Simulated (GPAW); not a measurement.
**A GW run on PbO (honeycomb monolayer) in GPAW, with inputs changed**

What do changed inputs do to GW on PbO (honeycomb monolayer)?

Calculated with GPAW 26.7.0; LDA and many-body steps on it, plane waves.

## 1. Starting point

The cell holds 2 atoms: 1 Pb and 1 O. Its edges and angles: a = 3.440 Å, b = 3.440 Å, c = 11.400 Å, α = 90.0°, β = 90.0°, γ = 120.0°. Vacuum lies along c.

Structure file:

```xyz
2
Lattice="3.4405 0.0000 0.0000 -1.7202 2.9795 0.0000 0.0000 0.0000 11.4000" Properties=species:S:1:pos:R:3
Pb    0.0000    1.9863    5.2048
O     1.7202    0.9932    6.1955
```

The structure was relaxed with LDA. The runs that relaxed it are not among those shown. Spin-orbit coupling is left out unless a step names it.

## 2. Base

This step: GPAW 26.7.0; G0W0 on LDA, plane waves, PAW.

G0W0 replaces the xc potential by the self-energy, built once from these orbitals. Only a window of levels is corrected, while the sums run over the empty bands that the input names.

run.py

```python
import json
import numpy as np
from gpaw.mpi import world
from gpaw.response.g0w0 import G0W0

gw = G0W0('full.gpw',
    filename='gw',
    kpts=[0, 6],
    bands=(8, 12),
    ecut=24,
    nbands=31,
    truncation='2D',
    integrate_gamma='sphere',
    q0_correction=True,
    frequencies={'type': 'nonlinear', 'domega0': 0.15, 'omega2': 15.0},
    eta=0.1,
    nblocksmax=True)
gw.calculate()
res = {mode: {k: v for k, v in r.items() if k != 'sigma_eskwn'}
       for mode, r in gw.all_results.items()}

if world.rank == 0:
    with open('result.json', 'w') as f:
        json.dump(res, f, default=lambda x: x.tolist())
```

Launch:

```bash
$ mpirun -n 4 gpaw python run.py
```

Numbers of over 12 decimals in the logs are rounded to 6 here.

Output:

```text
Using integrator: PointIntegrator
NonLinearFrequencyDescriptor(from 0.000 to 39.532 eV, 127 points)
Nonperiodic BCs:  [False False  True]
Using integrator: PointIntegrator
NonLinearFrequencyDescriptor(from 0.000 to 39.532 eV, 127 points)
Nonperiodic BCs:  [False False  True]
Applying analytical 2D correction to W:
    Evaluating Gamma point contribution to W on a 15x15x1 grid
  ___  _ _ _
 |   || | | |
 | | || | | |
 |__ ||_____|
 |___|

BZ k-points: Symmetries present (total): 6

  [... matrices ...]
81 k-points: 9 x 9 x 1 Monkhorst-Pack grid
12 k-points in the irreducible part of the Brillouin zone
       k-points in crystal coordinates                weights
   0:     0.00000000    0.00000000    0.00000000          1/81
   1:     0.11111111    0.00000000    0.00000000          6/81
   2:     0.22222222   -0.11111111    0.00000000          6/81
   3:     0.22222222    0.00000000    0.00000000          6/81
   4:     0.33333333   -0.11111111    0.00000000         12/81
   5:     0.33333333    0.00000000    0.00000000          6/81
   6:     0.33333333    0.33333333    0.00000000          2/81
   7:     0.44444444   -0.22222222    0.00000000          6/81
   8:     0.44444444   -0.11111111    0.00000000         12/81
   9:     0.44444444    0.00000000    0.00000000          6/81
          ...
  11:     0.44444444    0.44444444    0.00000000          6/81

Distributing spins, k-points and bands (1 x 2 x 4) over 1 process
Number of blocks: 4

Quasi particle states:
k-points (IBZ indices): [0, 6]
Band range: (8, 12)
  [... matrices ...]
Computational parameters:
Plane wave cut-off: 24 eV
Number of bands: 31
Coulomb cutoff: 2D
Broadening: 0.1 eV

fxc modes: GW
Kernel: RPA
Using full-frequency real axis integration
Summing all q:

Calculating screened Coulomb potential
2D Coulomb truncation
NonLinearFrequencyDescriptor(from 0.000 to 39.532 eV, 127 points)
Removing empty qpoint cache files...

Calculating chi0 body with:
    Ground state adapter containing:
    Number of spins: 1
    Number of kpoints: 81
    Number of irreducible kpoints: 12
    Number of completely occupied states: 10
    Number of partially occupied states: 10
    Occupied states memory: 4.2724609375 M / cpu

    Linear response parametrization:
    q_c: [0.0, 0.0, 0.0]
    Number of frequency points: 127
    Planewave cutoff: 24.0
    Number of bands: 31
    Number of planewaves: 39
    Broadening (eta): 0.1
    comm.size: 4
    kncomm.size: 1
    blockcomm.size: 4

    Memory estimate of potentially large arrays:
        chi0_wGG: 0.736874 M / cpu
Integrating chi0 body.

Symmetries of q_c:
    Direct symmetries (Uq -> q): 6
    Indirect symmetries (TUq -> q): 6
In total 12 allowed symmetries.

  [... matrices ...]
12 groups of equivalent kpoints. 85.185185% reduction.

Integral kind: spectral function
Integrating chi0 head and wings.

Symmetries of q_c:
    Direct symmetries (Uq -> q): 6
    Indirect symmetries (TUq -> q): 6
In total 12 allowed symmetries.

  [... matrices ...]
12 groups of equivalent kpoints. 85.185185% reduction.

Integral kind: spectral function wings

Calculating chi0 body with:
    Ground state adapter containing:
    Number of spins: 1
    Number of kpoints: 81
    Number of irreducible kpoints: 12
    Number of completely occupied states: 10
    Number of partially occupied states: 10
    Occupied states memory: 4.2724609375 M / cpu

[... the further q-points ...]

Results:
f:      Occupation numbers
eps:     KS-eigenvalues [eV]
vxc:     KS vxc [eV]
exx:     Exact exchange [eV]
sigma:   Self-energies [eV]
dsigma:  Self-energy derivatives
Z:       Renormalization factors
qp:      QP-energies [eV]

k-point 0 (0): (0.000, 0.000, 0.000)                GW
band       f     eps     vxc     exx   sigma  dsigma       Z      qp
                                                                   GW
   8   1.000  -4.006 -21.029 -25.495   3.937  -0.420   0.704  -4.379
   9   1.000  -3.216 -18.469 -23.017   3.721  -0.426   0.701  -3.796
  10   0.000  -0.651 -10.497  -6.816  -1.915  -0.230   0.813   0.785
  11   0.000   3.066  -3.465  -1.711  -1.269  -0.147   0.872   3.490

k-point 1 (6): (0.333, 0.333, 0.000)                GW
band       f     eps     vxc     exx   sigma  dsigma       Z      qp
                                                                   GW
   8   1.000  -4.528 -18.707 -24.075   4.492  -0.532   0.653  -5.100
   9   1.000  -2.685 -17.630 -20.064   2.195  -0.309   0.764  -2.868
  10   0.000   1.002 -14.734 -10.788  -1.857  -0.291   0.775   2.620
  11   0.000   2.096 -13.140  -8.881  -2.166  -0.320   0.758   3.681
```

The job ended after 36 s (4 MPI ranks of Arm Neoverse V2, shared host; peak memory 1.9 GiB).

Numbers from this step:

* G0W0 gap on the points computed: 3.653 eV
* least direct G0W0 gap on the computed points: 4.580 eV
* Z at the valence top: 0.7638
* Z at the conduction bottom: 0.8129
* starting gap on the mesh: 2.034 eV
* k of the valence top: 0.3333, 0.3333, 0
* k of the conduction bottom: 0, 0, 0

The gap on the mesh goes from 2.03 eV to 3.65 eV, a correction of +1.62 eV.

## 3. Bands and relbands together

run.py, as its differences from that of step 2:

```diff
@@ -9,4 +9,4 @@
     bands=(8, 12),
-    ecut=24,
-    nbands=31,
+    ecut=32,
+    nbands=48,
     truncation='2D',
@@ -16,3 +16,4 @@
     eta=0.1,
-    nblocksmax=True)
+    nblocksmax=True,
+    relbands=(-1, 1))
 gw.calculate()
```

Launch:

```bash
$ mpirun -n 4 gpaw python run.py
```

Output:

```text
Using integrator: PointIntegrator
NonLinearFrequencyDescriptor(from 0.000 to 49.146 eV, 140 points)
Nonperiodic BCs:  [False False  True]
Using integrator: PointIntegrator
NonLinearFrequencyDescriptor(from 0.000 to 49.146 eV, 140 points)
Nonperiodic BCs:  [False False  True]

--- the script ended with ---
ValueError: Use bands or relbands!
```

Elapsed: 13 s, on 4 MPI ranks; peak memory 0.72 GiB.

The run stopped with an error after 13 s.

The program's words: ValueError: Use bands or relbands!

The fault put into this input: bands and relbands together.

## 4. Side by side

Times are wall times on 4 MPI ranks of Arm Neoverse V2, shared host, good to a factor of about two.

```
 run   mesh  bands  screening cutoff (eV)  DFT gap (eV)  gap on the mesh (eV)  direct (eV)  time
base  9×9×1     31                     24         2.034                 3.653        4.580  36 s
```

## 5. Summary of results

```yaml
base: 3.653 eV
known_limits: not at the basis limit; no spin-orbit coupling
```

Bands and cutoff are finite, so the gap is not at the basis limit. The miss can reach some tenths of an eV and take either sign; the mesh is an error of its own. These stock PAW sets were not made for GW. In the G0W0 run levels were corrected at 2 k points alone, so a gap called «on the mesh» is the least over those, and an edge elsewhere would be missed. Mesh or cutoff lie under what a gap needs, so these runs test behaviour and cost; their gaps are not to be quoted. Where an edge is built on 6p states of lead, bismuth or thallium, scalar-relativistic gaps usually stand too wide, by a few tenths to over one eV. The many-body steps are scalar-relativistic: spin-orbit coupling is not in them.

[Paths, hosts, dates, memory and timing lines, banners, echoed tables and standing remarks are left out of the program output.]

[Logs are printed without paths, hosts, clocks, repeated set-up lines and the standing remarks that a program may print on its own settings, such as how far it seeks lower states.]

[Runs of the session that timed out or met a known fault of the program may be left out.]

[Hosts, paths, dates, database ids (printed as entryN), source tags and the programs' standing remarks are cut or masked in the printed files.]
